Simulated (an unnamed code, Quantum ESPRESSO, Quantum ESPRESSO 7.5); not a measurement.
## honeycomb BAs, 1 layer in a field-effect set-up

Wanted: induced charge and band edges of honeycomb BAs, 1 layer beside a charged plate.

Method: plane-wave DFT, PBE, GBRV ultrasoft pseudopotentials (geometry by the unnamed code with PAW datasets; geometry under PBE), in Quantum ESPRESSO 7.5.

## 1. The structure

The cell holds 2 atoms: 1 As and 1 B. Cell: a = 3.390 Å, b = 3.390 Å, c = 22.000 Å, α = 90.0°, β = 90.0°, γ = 120.0°. It derives from BAs. Vacuum lies along c.

This sheet is a model structure: its symmetry is held, and its stability is not tested here.

## 2. Relaxation with the unnamed code

The geometry comes first, from a plane-wave PAW code, so that the later runs on this slab share one structure.

Input file input.yaml:

```yaml
crystal:
  lattice:
    - [3.39, 0.0, 0.0]
    - [-1.695, 2.9358261188, 0.0]
    - [0.0, 0.0, 22.0]
  atoms:
    - { symbol: As, position: [0.6666666667, 0.3333333333, 0.5] }
    - { symbol: B, position: [0.3333333333, 0.6666666667, 0.5] }
kpoints:
  mp_grid: { grid: [12, 12, 1] }
hamiltonian:
  xc: pbe
scf:
  occupations: { method: fermi_dirac, width: 0.05 }
  convergence: { dr2_threshold: 1.0e-08 }
efield:
  axis: 3
  dipole_correction: true
  ramp_position: 0.97
  ramp_width: 0.04
relax:
  f_tol: 0.01
  cell: { fix: [c, alpha, beta] }
output:
  write_potential: true
  write_density: true
  volumetric_format: npy
```

Command:

```sh
dft run input.yaml --threads 4 --pin off --max-ram 8192MiB --backend cpu --events-out ev --progress --plain --runs-dir out
```

Numbers of over 12 decimals in the logs are rounded to 6 here.

What it wrote:

```text
Warning: relax.cell: scf.convergence.dr2_threshold = 1e-8 eV is looser than the 2e-10 eV advised for a relaxation that steers and ends on the stress (1e-10 eV for each atom of the cell: 2). What an SCF threshold leaves in a stress goes as its square root, and in the free energy as the threshold itself, and one threshold admits the most on a small cell: [figures from the program's tests cut] Set scf.convergence.dr2_threshold to 2e-10 eV or tighter. The threshold is an SCF's pass mark: one that does not reach it within its budget of iterations ends unconverged, or closes short of it on a stop that the run arms, and scf.convergence.dr2_threshold's page says what that costs each kind of run
Engine: dft, aarch64-unknown-linux-gnu
Pseudopotentials: kind: paw
Pseudopotential: As, paw, valence charge 15, recommended cutoff 420 eV (normal), As.paw
Pseudopotential: B, paw, valence charge 3, recommended cutoff 420 eV (normal), B.paw
Functional definition: PBE
  parameter kappa = 0.804
  parameter beta = 0.066725
  exchange = pbe_x(kappa = kappa, mu = beta*pi^2/3)
  correlation = pbe_c(beta = beta)
Crystal: 2 atoms, lattice volume = 218.954 Å³
Basis set: ecut = 420 eV, 4285 PW (Γ), exchange–correlation on 48×48×300 points (8 copies of the dense FFT grid, shifted against one another)
Bands: 13, of which v1, the nominal top of the filled ones, is band 9 counted from 1 (8 counted from 0)
Symmetry: 6 space group operations
k-points: 19 of 144 (time reversal used)
Non-local potential: As, projectors of the file, l = 0: 2, l = 1: 2, l = 2: 3, l = 3: 1
Non-local potential: B, projectors of the file, l = 0: 2, l = 1: 2, l = 2: 1
PAW form: soft (Blöchl's): semilocal exchange-correlation on the pseudo side does not see the compensation charge
PAW one-centre angular grid: As, 590 points (default); XC on 64 Gauss nodes
PAW one-centre angular grid: B, 110 points (default); XC on 64 Gauss nodes
Initial density: superposition of atomic densities (neutral atoms: chi_scale 0, normalization atom), corrected by the library's trained network
Initial wavefunctions: pseudopotential atomic-orbital guess
Functional: x = pbe(κ = 0.804, μ = 0.219515), c = pbe(β = 0.066725)
SCF iter   1: F=—  HF=-5011.340038 eV  |F-HF|=—  |Δ(HF+E_count)|=         —  Δρ=1.14e-3  dr2=2.78e-3  ethr=1.77e-3  p=-0.000 e·Å  D=-1.13e-6 V/Å  ΔV_dip=0.00 eV  dr2_dipole=7.48e-10  V_vac-E_F(+/−)=4.54/4.54 eV  ⟨swp⟩=6.1  Hψ=1558  notcnv=0
efield: sawtooth ramp at fractional position 0.9700 (set: `efield.ramp_position`, or a place that a band, a saddle search or an elastic batch's reference lends), width 0.0400; the density the first Hamiltonian is built on has a dipole p = -0.000 e·Å; the dipole correction subtracts the counter field D = -1.13e-6 V/Å, which shifts the + side's vacuum level by +0.00 eV against the − side's; the planar-averaged density in the ramp window peaks in size at 8.6e-7 e/Å³
preconditioner: auto → none  [insulator: Δε(μ)=0.729 eV  Ē_g=10.906 eV  σ=0.050 eV  W_gap=1.00  n_scr=12 (ndim 8)  ℏωp=7.1 eV  f_vac=0.796  D(μ)=0.00/eV (n_scr^D=0)  ε∞_Penn≈1.4]
SCF iter   2: F=—  HF=-5011.342338 eV  |F-HF|=—  |Δ(HF+E_count)|=   2.30e-3  Δρ=4.17e-4  dr2=3.29e-4  ethr=1.54e-5  p=-0.000 e·Å  D=-1.87e-5 V/Å  ΔV_dip=0.00 eV  dr2_dipole=2.71e-9  V_vac-E_F(+/−)=4.53/4.53 eV  ⟨swp⟩=2.1  Hψ=532  notcnv=0
SCF iter   3: F=—  HF=-5011.342896 eV  |F-HF|=—  |Δ(HF+E_count)|=   5.58e-4  Δρ=2.12e-4  dr2=7.93e-5  ethr=1.83e-6  p=0.000 e·Å  D=1.48e-5 V/Å  ΔV_dip=-0.00 eV  dr2_dipole=2.08e-9  V_vac-E_F(+/−)=4.53/4.54 eV  ⟨swp⟩=2.0  Hψ=380  notcnv=0
SCF iter   4: F=—  HF=-5011.343059 eV  |F-HF|=—  |Δ(HF+E_count)|=   1.63e-4  Δρ=2.25e-5  dr2=1.13e-6  ethr=4.41e-7  p=-0.000 e·Å  D=-3.09e-5 V/Å  ΔV_dip=0.00 eV  dr2_dipole=8.81e-9  V_vac-E_F(+/−)=4.54/4.53 eV  ⟨swp⟩=2.2  Hψ=432  notcnv=0
SCF iter   5: F=—  HF=-5011.343053 eV  |F-HF|=—  |Δ(HF+E_count)|=   6.74e-6  Δρ=1.03e-5  dr2=1.49e-7  ethr=6.29e-9  p=0.000 e·Å  D=2.03e-5 V/Å  ΔV_dip=-0.00 eV  dr2_dipole=3.71e-9  V_vac-E_F(+/−)=4.54/4.54 eV  ⟨swp⟩=2.0  Hψ=418  notcnv=0
SCF iter   6: F=—  HF=-5011.343053 eV  |F-HF|=—  |Δ(HF+E_count)|=   2.65e-7  Δρ=4.88e-6  dr2=3.41e-7  ethr=8.30e-10  p=-0.000 e·Å  D=-7.24e-5 V/Å  ΔV_dip=0.00 eV  dr2_dipole=4.84e-8  V_vac-E_F(+/−)=4.54/4.53 eV  ⟨swp⟩=2.1  Hψ=420  notcnv=0
SCF iter   7: F=-5011.343053 eV  HF=-5011.343053 eV  |F-HF|=7.94e-9  |Δ(HF+E_count)|=   9.27e-8  Δρ=1.35e-6  dr2=5.95e-9  ethr=5.56e-11  p=0.000 e·Å  D=7.52e-6 V/Å  ΔV_dip=-0.00 eV  dr2_dipole=5.28e-10  V_vac-E_F(+/−)=4.54/4.54 eV  ⟨swp⟩=7.4  Hψ=1517  notcnv=0
SCF 1 converged in 7 iterations: F = -5011.343053 eV  dr2 = 5.95e-9
  greatest PAW one-centre occupation: 0.999 electrons in one spin orbital (limit 2), on the As atom at site 0 (counted from 0), in its partial waves of l = 2
relax step   1: F+E_penalty+E_count = -5011.34305271 eV  Δ(F+E_penalty+E_count) = +0.000e0 eV  max|allowed force component| = 1.358e-5 eV/Å  Δτ_max = 0.0000 Å  P = -0.083 GPa  Ω = 218.954 Å³  fix = [c, alpha, beta]  reactions: c +0.000 GPa  (7 SCF iters, accepted)
Crystal: 2 atoms, lattice volume = 218.531 Å³
Initial density: handed on by an earlier stage of this run
Initial wavefunctions: those handed on with the density
iter 1 solved again at ethr=4.90e-7 eV; its pass at ethr=3.10e-3 eV (dr2=8.82e-5 eV) is discarded
SCF iter   1: F=—  HF=-5011.343357 eV  |F-HF|=—  |Δ(HF+E_count)|=         —  Δρ=1.55e-4  dr2=9.03e-5  ethr=4.90e-7  p=0.000 e·Å  D=7.52e-6 V/Å  ΔV_dip=-0.00 eV  dr2_dipole=5.53e-10  V_vac-E_F(+/−)=4.54/4.54 eV  ⟨swp⟩=2.1  Hψ=1584  notcnv=0
efield: sawtooth ramp at fractional position 0.9700 (set: `efield.ramp_position`, or a place that a band, a saddle search or an elastic batch's reference lends), width 0.0400; the density the first Hamiltonian is built on has a dipole p = 0.000 e·Å; the dipole correction subtracts the counter field D = 7.52e-6 V/Å, which shifts the + side's vacuum level by -0.00 eV against the − side's; the planar-averaged density in the ramp window peaks in size at 2.3e-7 e/Å³
preconditioner: auto → none  [insulator: Δε(μ)=0.753 eV  Ē_g=10.961 eV  σ=0.050 eV  W_gap=1.00  n_scr=12 (ndim 8)  ℏωp=7.1 eV  f_vac=0.793  D(μ)=0.00/eV (n_scr^D=0)  ε∞_Penn≈1.4]
SCF iter   2: F=—  HF=-5011.343333 eV  |F-HF|=—  |Δ(HF+E_count)|=   2.40e-5  Δρ=5.74e-5  dr2=9.46e-6  ethr=4.90e-7  p=-0.000 e·Å  D=-7.61e-6 V/Å  ΔV_dip=0.00 eV  dr2_dipole=5.07e-10  V_vac-E_F(+/−)=4.53/4.53 eV  ⟨swp⟩=2.0  Hψ=318  notcnv=0
[...]
efield: sawtooth ramp at fractional position 0.9700 (set: `efield.ramp_position`, or a place that a band, a saddle search or an elastic batch's reference lends), width 0.0400; the density the first Hamiltonian is built on has a dipole p = 0.000 e·Å; the dipole correction subtracts the counter field D = 8.84e-6 V/Å, which shifts the + side's vacuum level by -0.00 eV against the − side's; the planar-averaged density in the ramp window peaks in size at 2.3e-7 e/Å³
preconditioner: auto → none  [insulator: Δε(μ)=0.753 eV  Ē_g=10.970 eV  σ=0.050 eV  W_gap=1.00  n_scr=12 (ndim 8)  ℏωp=7.1 eV  f_vac=0.793  D(μ)=0.00/eV (n_scr^D=0)  ε∞_Penn≈1.4]
SCF iter   2: F=—  HF=-5011.343412 eV  |F-HF|=—  |Δ(HF+E_count)|=   1.25e-5  Δρ=4.44e-5  dr2=5.61e-6  ethr=2.94e-7  p=-0.000 e·Å  D=-9.13e-6 V/Å  ΔV_dip=0.00 eV  dr2_dipole=7.06e-10  V_vac-E_F(+/−)=4.53/4.53 eV  ⟨swp⟩=2.0  Hψ=318  notcnv=0
SCF iter   3: F=—  HF=-5011.343403 eV  |F-HF|=—  |Δ(HF+E_count)|=   9.39e-6  Δρ=1.30e-5  dr2=3.20e-7  ethr=3.12e-8  p=0.000 e·Å  D=4.32e-6 V/Å  ΔV_dip=-0.00 eV  dr2_dipole=1.88e-10  V_vac-E_F(+/−)=4.53/4.53 eV  ⟨swp⟩=2.0  Hψ=319  notcnv=0
SCF iter   4: F=—  HF=-5011.343403 eV  |F-HF|=—  |Δ(HF+E_count)|=   3.92e-8  Δρ=3.93e-6  dr2=2.50e-8  ethr=1.78e-9  p=-0.000 e·Å  D=-7.39e-6 V/Å  ΔV_dip=0.00 eV  dr2_dipole=4.63e-10  V_vac-E_F(+/−)=4.53/4.53 eV  ⟨swp⟩=2.8  Hψ=398  notcnv=0
SCF iter   5: F=-5011.343403 eV  HF=-5011.343403 eV  |F-HF|=6.12e-9  |Δ(HF+E_count)|=   7.16e-9  Δρ=1.17e-6  dr2=8.10e-9  ethr=5.56e-11  p=0.000 e·Å  D=1.01e-5 V/Å  ΔV_dip=-0.00 eV  dr2_dipole=9.91e-10  V_vac-E_F(+/−)=4.53/4.53 eV  ⟨swp⟩=8.9  Hψ=1371  notcnv=0
SCF 3 converged in 5 iterations: F = -5011.343403 eV  dr2 = 8.10e-9
relax step   3: F+E_penalty+E_count = -5011.34340298 eV  Δ(F+E_penalty+E_count) = -8.110e-5 eV  max|allowed force component| = 7.340e-6 eV/Å  Δτ_max = 0.0000 Å  P = +0.000 GPa  Ω = 218.203 Å³  energy of the carried Pulay correction = +5.958e-5 eV  fix = [c, alpha, beta]  reactions: c +0.000 GPa  (5 SCF iters, accepted)
Initial wavefunctions: pseudopotential atomic-orbital guess (no wavefunctions were taken with the density)
iter 1 solved again at ethr=1.37e-7 eV; its pass at ethr=3.10e-3 eV (dr2=2.46e-5 eV) is discarded
SCF iter   1: F=—  HF=-5011.343340 eV  |F-HF|=—  |Δ(HF+E_count)|=         —  Δρ=2.98e-6  dr2=1.03e-8  ethr=1.37e-7  p=0.000 e·Å  D=1.01e-5 V/Å  ΔV_dip=-0.00 eV  dr2_dipole=9.95e-10  V_vac-E_F(+/−)=4.53/4.53 eV  ⟨swp⟩=4.3  Hψ=2449  notcnv=0
efield: sawtooth ramp at fractional position 0.9700 (set: `efield.ramp_position`, or a place that a band, a saddle search or an elastic batch's reference lends), width 0.0400; the density the first Hamiltonian is built on has a dipole p = 0.000 e·Å; the dipole correction subtracts the counter field D = 1.01e-5 V/Å, which shifts the + side's vacuum level by -0.00 eV against the − side's; the planar-averaged density in the ramp window peaks in size at 2.3e-7 e/Å³
eigensolver tolerance schedule: the retry pair's looser diagonalisation over-reported the residual by 2382.24 of it (diagonalisation noise at 0.12 of the residual, at the tolerance the schedule requests for it); recorded, not acted on — ethr = c·dr2/N_el stays at c = 1.0e-1
preconditioner: auto → none  [insulator: Δε(μ)=0.758 eV  Ē_g=10.966 eV  σ=0.050 eV  W_gap=1.00  n_scr=12 (ndim 8)  ℏωp=7.1 eV  f_vac=0.793  D(μ)=0.00/eV (n_scr^D=0)  ε∞_Penn≈1.4]
SCF iter   2: F=—  HF=-5011.343334 eV  |F-HF|=—  |Δ(HF+E_count)|=   5.66e-6  Δρ=1.64e-6  dr2=7.40e-9  ethr=5.56e-11  p=-0.000 e·Å  D=-1.02e-5 V/Å  ΔV_dip=0.00 eV  dr2_dipole=9.12e-10  V_vac-E_F(+/−)=4.53/4.53 eV  ⟨swp⟩=9.1  Hψ=1875  notcnv=0
SCF iter   3: F=-5011.343334 eV  HF=-5011.343334 eV  |F-HF|=1.80e-9  |Δ(HF+E_count)|=  4.09e-11  Δρ=1.14e-6  dr2=8.89e-10  ethr=4.11e-11  p=0.000 e·Å  D=2.02e-6 V/Å  ΔV_dip=-0.00 eV  dr2_dipole=4.85e-11  V_vac-E_F(+/−)=4.53/4.53 eV  ⟨swp⟩=6.2  Hψ=1380  notcnv=0
SCF 4 converged in 3 iterations: F = -5011.343334 eV  dr2 = 8.89e-10
relax step   4: F+E_penalty+E_count = -5011.34333403 eV  Δ(F+E_penalty+E_count) = +6.896e-5 eV  max|allowed force component| = 7.085e-6 eV/Å  Δτ_max = 0.0000 Å  P = +0.000 GPa  Ω = 218.203 Å³  fix = [c, alpha, beta]  reactions: c +0.000 GPa  stress off target by 3.78e-5 GPa on what of the cell is left free  SCF on the basis re-selected at this cell (its energy is not comparable with the rows above)  (3 SCF iters)
basis re-selected at this cell: Δ(F+E_penalty+E_count) = +6.896e-5 eV, ΔP = -0.000 GPa vs the last step (what re-selecting the basis moved, of the pressure what is left beyond the Pulay correction that the steps carried, after the strain that the cell walked since its last selection, with what the two solves' SCF thresholds leave and, on support functions, any second-order correction that the steps lacked; it is no m [...]
WARN: The input density's exchange-correlation potential varies sharply where the density is thin. Do not read a vacuum level from v_tot or v_xc, or from such a field of the output density. On a cell that repeats whose density bears no net charge and no dipole along the vacuum's axis use v_es (v_loc + v_h of the components); under efield.dipole_correction with no amplitude use v_es + v_field, which holds any external [...]
SCF converged after 3 iterations
Free energy (F): -5011.343334 eV
Harris-Foulkes:  -5011.343334 eV  (|F-HF|=1.80e-9)
Internal energy: -5011.343322 eV  (E = F + TS)
E sigma→0 (E₀):  -5011.343328 eV
Entropy (-TS):   -0.000012 eV (-0.006 meV/atom)
Fermi energy:    -2.568162 eV
Dipole field:    D = -0.000007 V/Å  (p = -0.000008 e·Å, saw-weighted, corrected)
Work function:   Φ+ = 4.5294 eV   Φ− = 4.5292 eV
Levels:          The Fermi level and band energies are counted from a zero that moves with the ramp; work functions are not
--- Per-component energies (eV) ---
  E_band       = -456.493990
  E_kinetic    = 149.268713
  E_local      = -10947.492270  (includes V_loc(G=0)·N_el)
  E_nonlocal   = -657.571477
  E_hartree    = 5443.676166
  E_xc         = -109.689211
  E_vxc        = -115.216536  (∫ρ·V_xc dr)
  E_paw        = -1915.168206  (= ΣΔE_a)
  E_vpaw       = 227.164571  (= ΣTr[D̂ρ^β])
  E_aug_tail   = 0.000004  (compensation charges beyond the density's cutoff)
  E_efield     = 0.000000  (sawtooth field / dipole correction)
  E_vefield    = 0.000028  (∫n·V_field dr)
  E_ewald      = 3025.632960
  E_smearing   = -0.000012  (= −TS)
  E_closure    = -0.000000  (closes the sum)
  Σ components = -5011.343334   (vs F -5011.343334, Δ=0.00e0)
--- Forces (eV/Å), atoms counted from 1 ---
  atom   1  As     0.00000000     0.00000000     0.00001483
  atom   2  B     -0.00000000    -0.00000000     0.00000066
  max |Σ_I F_I| component: 1.55e-5 eV/Å
--- Stress (GPa, compression-positive) ---
       -0.000038      -0.000000       0.000000
       -0.000000      -0.000038      -0.000000
        0.000000      -0.000000       0.000114
  P = ⅓ Tr σ = 0.0000 GPa (0.000 kbar)
--- Band table (eV; the first three rows and the last of 19) ---
  k-point 0: bands = [... 5 lower, -16.7675, -6.8639, -4.4810, -4.4810, 0.6598, 0.8493, 1.7011, 1.8724]
  k-point 1: bands = [... 5 lower, -16.6715, -6.7552, -5.1157, -4.6905, 0.7920, 0.9996, 1.8185, 2.1274]
  k-point 2: bands = [... 5 lower, -16.3872, -6.4928, -6.4322, -5.1762, 0.6994, 1.1825, 2.1607, 2.5595]
  k-point 18: bands = [... 5 lower, -13.8819, -10.8360, -8.9279, -2.9474, -2.1889, 3.4731, 3.6595, 5.5320]
--- Relaxed structure (3 steps of the walk, 3 accepted, 1 SCFs on fresh bases) ---
  F+E_penalty+E_count = -5011.34333403 eV   max|allowed force component| = 7.085e-6 eV/Å   (the final SCF, on the basis selected at the relaxed cell)
  cell:  # Å, volume = 218.2031 Å³
    - [3.384183, 0, 0]
    - [-1.692091, 2.930788, 0]
    - [0, 0, 22.0]
  atoms:
    - { symbol: As, position: [0.666667, 0.333333, 0.500000] }
    - { symbol: B, position: [0.333333, 0.666667, 0.500000] }
```

Run time: 3.6 s. Hardware: 4 threads of Arm Neoverse V2, shared host; peak memory 0.46 GiB; 13 s of CPU time.

Step by step:

| step | energy less that of the first step (eV) | largest force component (eV/Å) | pressure (GPa) | volume (Å³) |
| --- | --- | --- | --- | --- |
| 1 | 0.0000 | 0.0000 | -0.08 | 218.95 |
| 2 | -0.0003 | 0.0000 | -0.04 | 218.53 |
| 3 | -0.0004 | 0.0000 | 0.00 | 218.20 |
| 4* | -0.0003 | 0.0000 | 0.00 | 218.20 |

Relaxation steps marked * repeat the geometry before them on a plane-wave basis chosen anew for their cell, so energy and pressure can jump there.

Forces are held to the 6 operations that the run works with; a distortion that breaks them can't arise in this run.

```
cell as run  before  after  change
      a (Å)   3.390  3.384  -0.2 %
      b (Å)   3.390  3.384  -0.2 %
```

Final coordinates:

```xyz
2
Lattice="3.3842 0.0000 0.0000 -1.6921 2.9308 0.0000 0.0000 0.0000 22.0000" Properties=species:S:1:pos:R:3
As    1.6921    0.9769   11.0000
B     0.0000    1.9539   11.0000
```

Read from the output:

```
free energy                                                      : -5011.3433 eV
Fermi energy                                                     : -2.568 eV
gap by band count                                                : 0.7585 eV
symmetry operations                                              : 6
dipole along the normal                                          : -8.39e-6 e·Å
vacuum level at the upper face over a Fermi level inside the gap : 4.529 eV
vacuum level at the lower face over a Fermi level inside the gap : 4.529 eV
```

(Continued in part 2 of 7.)

[Logs are printed without paths, hosts, clocks, repeated set-up lines and the standing remarks that a program may print on its own settings, such as how far it seeks lower states.]

[Hosts, paths, dates, database ids (printed as entryN), source tags and the programs' standing remarks are cut or masked in the printed files.]

[Maps of the electrostatic potential energy from the unnamed code leave out the sawtooth potential of an applied field or a dipole correction, so their vacuum need not be flat; planar profiles and work functions include it.]
